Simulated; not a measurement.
# AgGeMo in the AlB2 type: lattice stability ahead of a resistivity run

The plan: relax AgGeMo in the AlB2 type, check its phonons, and, if the lattice is stable, compute its Eliashberg function and ρ(T).

Program: an electronic-structure code. Level of theory: DFT PBE, scalar-relativistic, plane waves, PAW; PAW set soft_1. Results are calculated unless marked as measured.

The structure was built from a prototype and need not be the compound's stable phase.

## 1. Set-up

Symmetry: P-6m2, No. 187, hexagonal system. Conventional cell: a = 3.933 Å, b = 3.933 Å, c = 4.130 Å, α = 90.00°, β = 90.00°, γ = 120.00°. Nearest to Mo lie 6 Ge at 3.07 Å and 6 Ag at 3.07 Å. Ge has 3 Ag at 2.27 Å and 6 Mo at 3.07 Å nearest. Nearest to Ag lie 3 Ge at 2.27 Å and 6 Mo at 3.07 Å. Farther neighbours are not listed.

## 2. Relaxing cell and atoms

The structure is brought to rest under this functional.

input.yaml reads:

```yaml
crystal:
  lattice:
    - [3.93327, 0.0, 0.0]
    - [-1.96663, 3.40631, 0.0]
    - [0.0, 0.0, 4.12993]
  atoms:
    - { symbol: Mo, position: [0.0, 0.0, 0.0] }
    - { symbol: Ge, position: [0.33333333, 0.66666667, 0.5] }
    - { symbol: Ag, position: [0.66666667, 0.33333333, 0.5] }
kpoints:
  mp_grid: { grid: [9, 9, 8] }
hamiltonian:
  xc: pbe
  pseudopotentials: { kind: paw, paw: { folder: soft_1 } }
scf:
  occupations: { method: gaussian, width: 0.1 }
output:
  forces: true
  stress: true
  eigenvalues: true
relax:
  adjacent_minimum: "off"
  f_tol: 0.005
  max_steps: 80
  cell: { stress_tol: 0.05 }
```

Launch:

```bash
> dft run input.yaml --threads 4 --pin off --max-ram 12288MiB --backend cpu --events-out ev --progress --plain --runs-dir out
```

Numbers of over 12 decimals in the logs are rounded to 6 here.

Log:

```text
Engine: dft, aarch64-unknown-linux-gnu
Pseudopotentials: kind: paw
Pseudopotential: Mo, paw, valence charge 14, recommended cutoff 420 eV (normal), soft_1/Mo.paw
Pseudopotential: Ge, paw, valence charge 14, recommended cutoff 420 eV (normal), soft_1/Ge.paw
Pseudopotential: Ag, paw, valence charge 19, recommended cutoff 420 eV (normal), soft_1/Ag.paw
Functional definition: PBE
  parameter kappa = 0.804
  parameter beta = 0.066725
  exchange = pbe_x(kappa = kappa, mu = beta*pi^2/3)
  correlation = pbe_c(beta = beta)
Crystal: 3 atoms, lattice volume = 55.333 Å³
Basis set: ecut = 420 eV, 1105 PW (Γ), exchange–correlation on 54×54×60 points (8 copies of the dense FFT grid, shifted against one another)
Bands: 29, of which v1, the nominal top of the filled ones, is band 24 counted from 1 (23 counted from 0)
Symmetry: 12 space group operations
Space group: P-6m2 (ITA 187), of the structure as read, at distance tolerance 3.8e-5 Å
k-points: 60 of 648 (time reversal used)
Non-local potential: Mo, projectors of the file, l = 0: 3, l = 1: 2, l = 2: 2, l = 3: 1
Non-local potential: Ge, projectors of the file, l = 0: 2, l = 1: 2, l = 2: 3, l = 3: 1
Non-local potential: Ag, projectors of the file, l = 0: 3, l = 1: 2, l = 2: 2, l = 3: 1
PAW form: soft (Blöchl's): semilocal exchange-correlation on the pseudo side does not see the compensation charge
PAW one-centre angular grid: Mo, 590 points (default); XC on 64 Gauss nodes
PAW one-centre angular grid: Ge, 590 points (default); XC on 64 Gauss nodes
PAW one-centre angular grid: Ag, 590 points (default); XC on 64 Gauss nodes
Initial density: superposition of atomic densities (chi_scale 0.1, normalization cell, long waves kept (reshape's long-wave potential 0.00 eV rms))
Initial wavefunctions: pseudopotential atomic-orbital guess
Functional: x = pbe(κ = 0.804, μ = 0.219515), c = pbe(β = 0.066725)
SCF iter   1: F=—  HF=-16840.253627 eV  |F-HF|=—  |Δ(HF+E_count)|=         —  Δρ=9.73e-2  dr2=9.13e0  ethr=3.10e-3  ⟨swp⟩=5.6  Hψ=6256  notcnv=0
preconditioner: auto → Kerker (q_TF=auto, 2.655 Å⁻¹)  [metal: Δε(μ)=0.020 eV  Ē_g=14.490 eV  σ=0.100 eV  W_gap=0.11  n_scr=20 (ndim 8)  ℏωp=27.8 eV  f_vac=0.000  D(μ)=3.88/eV (n_scr^D=52)]
SCF iter   2: F=—  HF=-16838.423516 eV  |F-HF|=—  |Δ(HF+E_count)|=    1.83e0  Δρ=3.29e-2  dr2=7.41e-1  ethr=3.10e-3  ⟨swp⟩=2.8  Hψ=3705  notcnv=0  defer=28
SCF iter   3: F=—  HF=-16838.281102 eV  |F-HF|=—  |Δ(HF+E_count)|=   1.42e-1  Δρ=1.34e-2  dr2=6.76e-2  ethr=1.58e-3  ⟨swp⟩=2.7  Hψ=2822  notcnv=0  defer=29
SCF iter   4: F=—  HF=-16838.285828 eV  |F-HF|=—  |Δ(HF+E_count)|=   4.73e-3  Δρ=4.03e-3  dr2=8.24e-3  ethr=1.44e-4  ⟨swp⟩=2.1  Hψ=3152  notcnv=0  defer=29
SCF iter   5: F=—  HF=-16838.280557 eV  |F-HF|=—  |Δ(HF+E_count)|=   5.27e-3  Δρ=1.64e-3  dr2=1.74e-3  ethr=1.75e-5  ⟨swp⟩=2.2  Hψ=2609  notcnv=0  defer=25
SCF iter   6: F=—  HF=-16838.280734 eV  |F-HF|=—  |Δ(HF+E_count)|=   1.76e-4  Δρ=9.64e-4  dr2=1.06e-3  ethr=3.70e-6  ⟨swp⟩=2.0  Hψ=2841  notcnv=0  defer=25
SCF iter   7: F=—  HF=-16838.280608 eV  |F-HF|=—  |Δ(HF+E_count)|=   1.25e-4  Δρ=3.85e-4  dr2=1.79e-4  ethr=2.27e-6  ⟨swp⟩=1.4  Hψ=1737  notcnv=0  defer=25
SCF iter   8: F=—  HF=-16838.280583 eV  |F-HF|=—  |Δ(HF+E_count)|=   2.58e-5  Δρ=5.97e-5  dr2=4.44e-6  ethr=3.82e-7  ⟨swp⟩=2.0  Hψ=1892  notcnv=0  defer=25
SCF iter   9: F=—  HF=-16838.280568 eV  |F-HF|=—  |Δ(HF+E_count)|=   1.45e-5  Δρ=1.71e-5  dr2=2.51e-7  ethr=9.44e-9  ⟨swp⟩=2.6  Hψ=2614  notcnv=0  defer=25
SCF iter  10: F=-16838.280568 eV  HF=-16838.280568 eV  |F-HF|=8.40e-9  |Δ(HF+E_count)|=   3.07e-8  Δρ=3.75e-6  dr2=1.12e-8  ethr=2.13e-10  ⟨swp⟩=6.6  Hψ=6033  notcnv=0
the search or the solves at the SCF's close seem to have found levels that the self-consistency loop had missed (the run counts 1). By its estimate they hold under 1e-12 electrons; where the run keeps them, the occupations were computed again with them
SCF 1 converged in 10 iterations: F = -16838.280568 eV  dr2 = 1.12e-8
  greatest PAW one-centre occupation: 1.002 electrons in one spin orbital (limit 2), on the Ag atom at site 2 (counted from 0), in its partial waves of l = 0
relax step   1: F+E_penalty+E_count = -16838.28056809 eV  Δ(F+E_penalty+E_count) = +0.000e0 eV  max|allowed force component| = 2.097e-16 eV/Å  Δτ_max = 0.0000 Å  P = +1.622 GPa  Ω = 55.333 Å³  (10 SCF iters, dr2 threshold 1.00e-7 eV, accepted)
Crystal: 3 atoms, lattice volume = 54.611 Å³
Basis set: ecut = 420 eV, 1081 PW (Γ), exchange–correlation on 54×54×60 points (8 copies of the dense FFT grid, shifted against one another)
Initial density: handed on by an earlier stage of this run
Initial wavefunctions: those handed on with the density
iter 1 solved again at ethr=1.84e-5 eV; its pass at ethr=3.10e-3 eV (dr2=8.66e-3 eV) is discarded
SCF iter   1: F=—  HF=-16838.768125 eV  |F-HF|=—  |Δ(HF+E_count)|=         —  Δρ=5.03e-3  dr2=7.90e-3  ethr=1.84e-5  ⟨swp⟩=2.0  Hψ=9528  notcnv=0
preconditioner: auto → Kerker (q_TF=auto, 2.661 Å⁻¹)  [metal: Δε(μ)=0.020 eV  Ē_g=13.954 eV  σ=0.100 eV  W_gap=0.11  n_scr=20 (ndim 8)  ℏωp=28.0 eV  f_vac=0.000  D(μ)=3.35/eV (n_scr^D=28)]
SCF iter   2: F=—  HF=-16838.767459 eV  |F-HF|=—  |Δ(HF+E_count)|=   6.66e-4  Δρ=2.83e-3  dr2=2.46e-3  ethr=1.68e-5  ⟨swp⟩=1.0  Hψ=1740  notcnv=0
SCF iter   3: F=—  HF=-16838.767488 eV  |F-HF|=—  |Δ(HF+E_count)|=   2.90e-5  Δρ=6.70e-4  dr2=2.42e-4  ethr=5.23e-6  ⟨swp⟩=2.0  Hψ=2040  notcnv=0
SCF iter   4: F=—  HF=-16838.767392 eV  |F-HF|=—  |Δ(HF+E_count)|=   9.56e-5  Δρ=1.80e-4  dr2=1.61e-5  ethr=5.15e-7  ⟨swp⟩=2.0  Hψ=2579  notcnv=0
SCF iter   5: F=—  HF=-16838.767390 eV  |F-HF|=—  |Δ(HF+E_count)|=   2.11e-6  Δρ=8.39e-5  dr2=2.65e-6  ethr=3.42e-8  ⟨swp⟩=2.0  Hψ=2560  notcnv=0
SCF iter   6: F=-16838.767390 eV  HF=-16838.767390 eV  |F-HF|=3.26e-8  |Δ(HF+E_count)|=   2.85e-7  Δρ=1.61e-5  dr2=1.24e-7  ethr=6.38e-10  ⟨swp⟩=3.0  Hψ=7377  notcnv=0
SCF 2 converged in 6 iterations: F = -16838.767390 eV  dr2 = 1.24e-7
relax step   2: F+E_penalty+E_count = -16838.76739025 eV  Δ(F+E_penalty+E_count) = -4.868e-1 eV  max|allowed force component| = 9.869e-17 eV/Å  Δτ_max = 0.0000 Å  P = -0.558 GPa  Ω = 54.611 Å³  energy of the carried Pulay correction = +1.301e-4 eV  (6 SCF iters, dr2 threshold 3.00e-7 eV, accepted)
Crystal: 3 atoms, lattice volume = 53.246 Å³
Basis set: ecut = 420 eV, 1009 PW (Γ), exchange–correlation on 54×54×60 points (8 copies of the dense FFT grid, shifted against one another)
iter 1 solved again at ethr=1.38e-5 eV; its pass at ethr=3.10e-3 eV (dr2=6.47e-3 eV) is discarded
[...]
relax step   7: F+E_penalty+E_count = -16840.29445242 eV  Δ(F+E_penalty+E_count) = -2.535e-1 eV  max|allowed force component| = 1.388e-16 eV/Å  Δτ_max = 0.0000 Å  P = +2.624 GPa  Ω = 47.881 Å³  energy of the carried Pulay correction = +2.511e-3 eV  (7 SCF iters, dr2 threshold 3.00e-7 eV, accepted)
relax step   8: F+E_penalty+E_count = -16840.43599896 eV  Δ(F+E_penalty+E_count) = -1.415e-1 eV  max|allowed force component| = 9.252e-17 eV/Å  Δτ_max = 0.0000 Å  P = +3.664 GPa  Ω = 47.313 Å³  energy of the carried Pulay correction = +2.598e-3 eV  (6 SCF iters, dr2 threshold 3.00e-7 eV, accepted)
relax step   9: F+E_penalty+E_count = -16840.44820692 eV  Δ(F+E_penalty+E_count) = -1.221e-2 eV  max|allowed force component| = 8.172e-17 eV/Å  Δτ_max = 0.0000 Å  P = -0.072 GPa  Ω = 48.346 Å³  energy of the carried Pulay correction = +2.067e-3 eV  (6 SCF iters, dr2 threshold 3.00e-7 eV, accepted)
relax step  10: F+E_penalty+E_count = -16840.44828634 eV  Δ(F+E_penalty+E_count) = -7.942e-5 eV  max|allowed force component| = 4.009e-17 eV/Å  Δτ_max = 0.0000 Å  P = -0.008 GPa  Ω = 48.325 Å³  energy of the carried Pulay correction = +2.081e-3 eV  (6 SCF iters, dr2 threshold 9.06e-8 eV, accepted)
relax step  11: F+E_penalty+E_count = -16840.46007831 eV  Δ(F+E_penalty+E_count) = -1.179e-2 eV  max|allowed force component| = 2.313e-17 eV/Å  Δτ_max = 0.0000 Å  P = +0.381 GPa  Ω = 48.325 Å³  stress off target by 5.79e-1 GPa  SCF on the basis re-selected at this cell (its energy is not comparable with the rows above)  (7 SCF iters)
relax step  12: F+E_penalty+E_count = -16840.46035683 eV  Δ(F+E_penalty+E_count) = -2.785e-4 eV  max|allowed force component| = 2.776e-17 eV/Å  Δτ_max = 0.0000 Å  P = +0.025 GPa  Ω = 48.442 Å³  energy of the carried Pulay correction = -5.536e-5 eV  (6 SCF iters, dr2 threshold 3.00e-7 eV, accepted)
relax step  13: F+E_penalty+E_count = -16840.46035625 eV  Δ(F+E_penalty+E_count) = +5.788e-7 eV  max|allowed force component| = 1.172e-16 eV/Å  Δτ_max = 0.0000 Å  P = +0.000 GPa  Ω = 48.451 Å³  energy of the carried Pulay correction = -5.978e-5 eV  (6 SCF iters, dr2 threshold 6.51e-9 eV, accepted)
Basis set: ecut = 420 eV, 939 PW (Γ), exchange–correlation on 64×64×40 points (8 copies of the dense FFT grid, shifted against one another)
iter 1 solved again at ethr=1.06e-8 eV; its pass at ethr=3.10e-3 eV (dr2=4.96e-6 eV) is discarded
SCF iter   1: F=—  HF=-16840.460403 eV  |F-HF|=—  |Δ(HF+E_count)|=         —  Δρ=6.52e-5  dr2=4.57e-8  ethr=1.06e-8  ⟨swp⟩=3.3  Hψ=10738  notcnv=0
SCF iter   2: F=—  HF=-16840.460409 eV  |F-HF|=—  |Δ(HF+E_count)|=   6.28e-6  Δρ=3.26e-5  dr2=1.14e-8  ethr=9.73e-11  ⟨swp⟩=2.5  Hψ=2857  notcnv=0
SCF iter   3: F=—  HF=-16840.460411 eV  |F-HF|=—  |Δ(HF+E_count)|=   1.41e-6  Δρ=2.13e-6  dr2=8.75e-10  ethr=2.42e-11  ⟨swp⟩=1.1  Hψ=1755  notcnv=0
iter 4 did not close the SCF: its close was put off for the readings that it lacked (scf_convergence_deferred on its scf_iter line)
SCF iter   4: F=-16840.460411 eV  HF=-16840.460411 eV  |F-HF|=7.28e-12  |Δ(HF+E_count)|=   3.02e-9  Δρ=1.59e-7  dr2=6.55e-12  ethr=1.86e-12  ⟨swp⟩=2.0  Hψ=2881  notcnv=0
iter 5 did not close the SCF: its close was put off for the readings that it lacked (scf_convergence_deferred on its scf_iter line)
SCF iter   5: F=-16840.460411 eV  HF=-16840.460411 eV  |F-HF|=0.00e0  |Δ(HF+E_count)|=  1.09e-11  Δρ=5.87e-8  dr2=6.59e-13  ethr=1.00e-12  ⟨swp⟩=1.0  Hψ=1740  notcnv=0
iter 6 did not close the SCF: its close was put off for the readings that it lacked (scf_convergence_deferred on its scf_iter line)
SCF iter   6: F=-16840.460411 eV  HF=-16840.460411 eV  |F-HF|=3.64e-12  |Δ(HF+E_count)|=    0.00e0  Δρ=1.06e-8  dr2=4.93e-14  ethr=1.00e-12  ⟨swp⟩=1.0  Hψ=1740  notcnv=0
iter 7 did not close the SCF: its close was put off for the readings that it lacked (scf_convergence_deferred on its scf_iter line)
SCF iter   7: F=-16840.460411 eV  HF=-16840.460411 eV  |F-HF|=0.00e0  |Δ(HF+E_count)|=    0.00e0  Δρ=3.22e-9  dr2=1.91e-15  ethr=1.00e-12  ⟨swp⟩=1.0  Hψ=1740  notcnv=0
SCF iter   8: F=-16840.460411 eV  HF=-16840.460411 eV  |F-HF|=0.00e0  |Δ(HF+E_count)|=  3.64e-12  Δρ=1.02e-9  dr2=2.64e-16  ethr=1.00e-12  ⟨swp⟩=2.0  Hψ=4682  notcnv=0
SCF 14 converged in 8 iterations: F = -16840.460411 eV  dr2 = 2.64e-16
relax step  14: F+E_penalty+E_count = -16840.46041069 eV  Δ(F+E_penalty+E_count) = -5.444e-5 eV  max|allowed force component| = 1.126e-16 eV/Å  Δτ_max = 0.0000 Å  P = -0.000 GPa  Ω = 48.451 Å³  stress off target by 8.69e-4 GPa  SCF on the basis re-selected at this cell (its energy is not comparable with the rows above)  (8 SCF iters)
basis re-selected at this cell: Δ(F+E_penalty+E_count) = -5.444e-5 eV, ΔP = -0.000 GPa vs the last step (what re-selecting the basis moved, of the pressure what is left beyond the Pulay correction that the steps carried, after the strain that the cell walked since its last selection, with what the two solves' SCF thresholds leave and, on support functions, any second-order correction that the steps lacked; it is no measure of the basis error at this ecutwfc). The dense FFT grid was sized anew with the basis: this SCF ran on 32×32×20 points, the steps before it on 30×30×20, so part of this shift can come from that change (see relax.cell in the input reference). [rest of the remark cut]
SCF converged after 8 iterations
Free energy (F): -16840.460411 eV
Harris-Foulkes:  -16840.460411 eV  (|F-HF|=0.00e0)
Internal energy: -16840.448715 eV  (E = F + TS)
E sigma→0 (E₀):  -16840.454563 eV
Entropy (-TS):   -0.011695 eV (-3.898 meV/atom)
Fermi energy:    17.677661 eV
--- Per-component energies (eV) ---
  E_band       = -371.830638
  E_kinetic    = 980.886743
  E_local      = -4737.005526  (includes V_loc(G=0)·N_el)
  E_nonlocal   = 399.971147
  E_hartree    = 2210.584181
  E_xc         = -406.613216
  E_vxc        = -485.951849  (∫ρ·V_xc dr)
  E_paw        = -9180.649259  (= ΣΔE_a)
  E_vpaw       = -950.899969  (= ΣTr[D̂ρ^β])
  E_aug_tail   = 0.000455  (compensation charges beyond the density's cutoff)
  E_ewald      = -6107.623239
  E_smearing   = -0.011695  (= −TS)
  E_closure    = -0.000000  (closes the sum)
  Σ components = -16840.460411   (vs F -16840.460411, Δ=0.00e0)
--- Forces (eV/Å), atoms counted from 1 ---
  atom   1  Mo    -0.00000000    -0.00000000     0.00000000
  atom   2  Ge    -0.00000000    -0.00000000     0.00000000
  atom   3  Ag    -0.00000000    -0.00000000    -0.00000000
  max |Σ_I F_I| component: 4.39e-16 eV/Å
--- Stress (GPa, compression-positive) ---
        0.000074       0.000000      -0.000000
        0.000000       0.000074      -0.000000
        0.000000      -0.000000      -0.000869
  P = ⅓ Tr σ = -0.0002 GPa (-0.002 kbar)
--- Band table (eV; the first three rows and the last of 60) ---
  k-point 0: bands = [... 20 lower, 14.5088, 14.5526, 17.3579, 19.2248, 19.2248, 20.3692, 20.3692, 22.3574, ... 1 higher]
  k-point 1: bands = [... 20 lower, 14.9341, 15.1349, 17.5285, 18.1839, 18.1839, 21.3430, 21.3430, 21.9639, ... 1 higher]
  k-point 2: bands = [... 20 lower, 15.8277, 16.2914, 17.0221, 17.0221, 17.9318, 19.4331, 21.4550, 21.4550, ... 1 higher]
  k-point 59: bands = [... 20 lower, 15.2017, 16.2748, 16.5028, 17.9676, 18.7726, 19.2005, 19.3043, 21.1115, ... 1 higher]
--- Relaxed structure (12 steps of the walk, 12 accepted, 2 SCFs on fresh bases) ---
  F+E_penalty+E_count = -16840.46041069 eV   max|allowed force component| = 1.126e-16 eV/Å   (the final SCF, on the basis selected at the relaxed cell)
  cell:  # Å, volume = 48.4513 Å³
    - [4.492186, -3.296958549656821e-6, 0]
    - [-2.246090, 3.890349, -1.1761286535768196e-17]
    - [0, -1.4259787604419325e-17, 2.772423]
  atoms:
    - { symbol: Mo, position: [0, 0, 0] }
    - { symbol: Ge, position: [0.333333, 0.666667, 0.500000] }
    - { symbol: Ag, position: [0.666667, 0.333333, 0.500000] }
```

Elapsed: 39 s, on 4 threads of Arm Neoverse V2, shared host; peak memory 0.46 GiB.

Relaxation path:

```tsv
step	energy less that of the first step (eV)	largest force component (eV/Å)	pressure (GPa)	volume (Å³)
1	0.0000	0.0000	1.62	55.33
2	-0.4868	0.0000	-0.56	54.61
3	-0.8729	0.0000	-0.68	53.25
4	-1.2080	0.0000	-0.46	51.85
5	-1.4891	0.0000	0.32	50.41
6	-1.7604	0.0000	-2.15	50.13
7	-2.0139	0.0000	2.62	47.88
8	-2.1554	0.0000	3.66	47.31
9	-2.1676	0.0000	-0.07	48.35
10	-2.1677	0.0000	-0.01	48.32
11*	-2.1795	0.0000	0.38	48.32
12	-2.1798	0.0000	0.03	48.44
13	-2.1798	0.0000	0.00	48.45
14*	-2.1798	0.0000	0.00	48.45
```

Relaxation steps marked * repeat the geometry before them on a plane-wave basis chosen anew for their cell, so energy and pressure can jump there.

Forces are held to the 12 operations that the run works with; a distortion that breaks them can't arise in this run.

```tsv
cell as run	before	after	change
a (Å)	3.933	4.492	+14.2 %
b (Å)	3.933	4.492	+14.2 %
c (Å)	4.130	2.772	-32.9 %
volume (Å³/atom)	18.44	16.15	-12.4 %
```

Final coordinates:

```cif
data_structure
_symmetry_space_group_name_H-M 'P 1'
_symmetry_Int_Tables_number 1
_cell_length_a 4.4922
_cell_length_b 4.4922
_cell_length_c 2.7724
_cell_angle_alpha 90.000
_cell_angle_beta 90.000
_cell_angle_gamma 120.000
_cell_volume 48.45
loop_
_atom_site_label
_atom_site_type_symbol
_atom_site_fract_x
_atom_site_fract_y
_atom_site_fract_z
_atom_site_occupancy
Mo1 Mo 0.00000 0.00000 0.00000 1
Ge2 Ge 0.33333 0.66667 0.50000 1
Ag3 Ag 0.66667 0.33333 0.50000 1
```

This step gave:

- pressure: -2.40e-4 GPa
- volume per atom: 16.15 Å³/atom
- metallic on mesh: yes
- gap on the k-mesh: 0 eV

The largest force is now zero by symmetry and the largest stress component 8.7e-4 GPa.

## 3. Relaxation

The cell moved far, so the relaxation is started again from the new cell to confirm it.

input.yaml, the sections that differ from step 2:

```yaml
crystal:
  lattice:
    - [4.4921862984, -3.297e-06, 0.0]
    - [-2.246090294, 3.8903491015, 0.0]
    - [0.0, 0.0, 2.7724226896]
  atoms:
    - { symbol: Mo, position: [0.0, 0.0, 0.0] }
    - { symbol: Ge, position: [0.3333333333, 0.6666666667, 0.5] }
    - { symbol: Ag, position: [0.6666666667, 0.3333333333, 0.5] }
kpoints:
  mp_grid: { grid: [9, 9, 10] }
# hamiltonian, scf, output, relax: as in step 2
```

Log:

```text
[the first part of the log is left out]
  E_vxc        = -485.941542  (∫ρ·V_xc dr)
  E_paw        = -9180.686929  (= ΣΔE_a)
  E_vpaw       = -950.961594  (= ΣTr[D̂ρ^β])
  E_aug_tail   = 0.000459  (compensation charges beyond the density's cutoff)
  E_ewald      = -6108.408679
  E_smearing   = -0.011817  (= −TS)
  E_closure    = 0.000000  (closes the sum)
  Σ components = -16840.455813   (vs F -16840.455813, Δ=0.00e0)
[...]
--- Stress (GPa, compression-positive) ---
        0.048174      -0.000000      -0.000000
       -0.000000       0.048174       0.000000
       -0.000000       0.000000       0.041199
  P = ⅓ Tr σ = 0.0458 GPa (0.458 kbar)
--- Band table (eV; the first three rows and the last of 72) ---
[...]
--- Relaxed structure (3 steps of the walk, 3 accepted, 1 SCFs on fresh bases) ---
[...]
cell:  # Å, volume = 48.4299 Å³
    - [4.488713, -3.294401213474999e-6, 0]
    - [-2.244354, 3.887341, 0]
    - [0, 0, 2.775488]
  atoms:
    - { symbol: Mo, position: [0, 0, 0] }
    - { symbol: Ge, position: [0.333333, 0.666667, 0.5] }
    - { symbol: Ag, position: [0.666667, 0.333333, 0.5] }
```

It took 9.7 s on 4 threads; peak memory 0.47 GiB.

Relaxation path:

```tsv
step	energy less that of the first step (eV)	largest force component (eV/Å)	pressure (GPa)	volume (Å³)
1	0.0000	0.0000	-0.01	48.45
2	-0.0001	0.0000	-0.06	48.46
3	-0.0001	0.0000	0.05	48.43
4	-0.0001	0.0000	0.05	48.43
```

The log counts 1 steps on a newly chosen plane-wave basis, not all of them marked here; energy and pressure can jump at such steps.

```tsv
conventional cell, symmetrised	before	after	change
a (Å)	4.492	4.489	-0.1 %
b (Å)	4.492	4.489	-0.1 %
c (Å)	2.772	2.775	+0.1 %
volume (Å³/atom)	16.15	16.14	-0.0 %
```

The relaxed structure:

```
Mo Ge Ag
1.0
     4.48871    0.00000    0.00000
    -2.24435    3.88734    0.00000
     0.00000    0.00000    2.77549
Mo Ge Ag
1 1 1
Cartesian
  0.0000 0.0000 0.0000
  0.0000 2.5916 1.3877
  2.2444 1.2958 1.3877
```

Numbers from this step:

| Item | Value |
| --- | --- |
| pressure | 0.04585 GPa |
| volume per atom | 16.14 Å³/atom |

The largest force is now zero by symmetry and the largest stress component 0.048 GPa.

(Continued in part 2 of 3.)

[Logs are printed without paths, hosts, clocks, repeated set-up lines and the standing remarks that a program may print on its own settings, such as how far it seeks lower states.]

[Hosts, paths, dates, database ids (printed as entryN), source tags and the programs' standing remarks are cut or masked in the printed files.]
